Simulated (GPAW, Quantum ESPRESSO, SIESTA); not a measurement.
# bcc Ta: electronic free energy of the static lattice less the lowest against volume, fitted and tested on a withheld row

System: bcc Ta, 1 Ta in the cell, space group Im-3m.

Method: Kohn-Sham DFT, PBE, GBRV 1.5 ultrasoft pseudopotentials, plane waves (Quantum ESPRESSO 7.5). Settings shared by all rows: setting pp gbrv-pbe-1.5, setting xc PBE, setting ecut 45, setting ecutrho 270, setting stress on, setting alpha 0.3, setting mix plain, setting width 0.1, setting sym 1, setting ε 1.00e-8, setting k (13, 13, 13), 13×13×13 k-mesh.

Each row is one run; the cell is scaled evenly and the fractional positions agree within 0.0002.

Computed values, one withheld (times on 2 MPI ranks of Arm Neoverse N1, shared host):

```
volume (Å³/atom)  electronic free energy of the static lattice less the lowest (meV/atom)   time
          16.833                                                                    82.56  8.2 s
          17.199                                                                    45.18  7.3 s
          17.565                                                                    19.57    8 s
          17.931                                                                     4.84    8 s
          18.297                                                                     0.00  9.6 s
          18.663                                                                        ?  8.1 s
          19.029                                                                    16.64  8.2 s
          19.395                                                                    36.45  8.2 s
          19.761                                                                    63.13  8.4 s
```

Q: Fit the rows given and predict the electronic free energy of the static lattice less the lowest at volume = 18.663 Å³/atom.

**Law.** Energy against volume follows the Birch–Murnaghan form, which is a polynomial in the Eulerian strain: third order, a cubic in t = (V/18.297)^(−2/3) − 1. In symbols, E = c0 + c1 t + c2 t² + c3 t³, with electronic free energy of the static lattice less the lowest in meV/atom.

**Fit.** Least squares on 8 rows gives c0 = 0.03661, c1 = 14.0984, c2 = 25272.6 and c3 = -4608.74.

```
volume (Å³/atom)          t  computed     fit  computed − fit
          16.833   0.057172     82.56  82.588          -0.028
          17.199    0.04212     45.18  45.122           0.058
          17.565   0.027593     19.57  19.571          -0.001
          17.931   0.013562      4.84   4.865          -0.025
          18.297          0      0.00   0.037          -0.037
          19.029  -0.025812     16.64  16.591           0.049
          19.395  -0.038107     36.45  36.454          -0.004
          19.761  -0.050021     63.13  63.143          -0.013
```

The slope vanishes at t = -2.79e-4, so the minimum lies at V = 18.297 × (1 + t)^(−3/2) = 18.3 Å³/atom. There B = V d²E/dV² = (4/9)(1 + t)² (d²E/dt²) / V = 197 GPa.

**Prediction.** At volume = 18.663 Å³/atom, t = -0.013117, so the law predicts 4.210 meV/atom. The computed value is 4.25 meV/atom, 0.040 above the prediction. The row lies between fitted rows, so this is an interpolation. The miss is about equal to the rms residual of the fit, 0.033.

[Logs are printed without paths, hosts, clocks, repeated set-up lines and the standing remarks that a program may print on its own settings, such as how far it seeks lower states.]

[Hosts, paths, dates, database ids (printed as entryN), source tags and the programs' standing remarks are cut or masked in the printed files.]
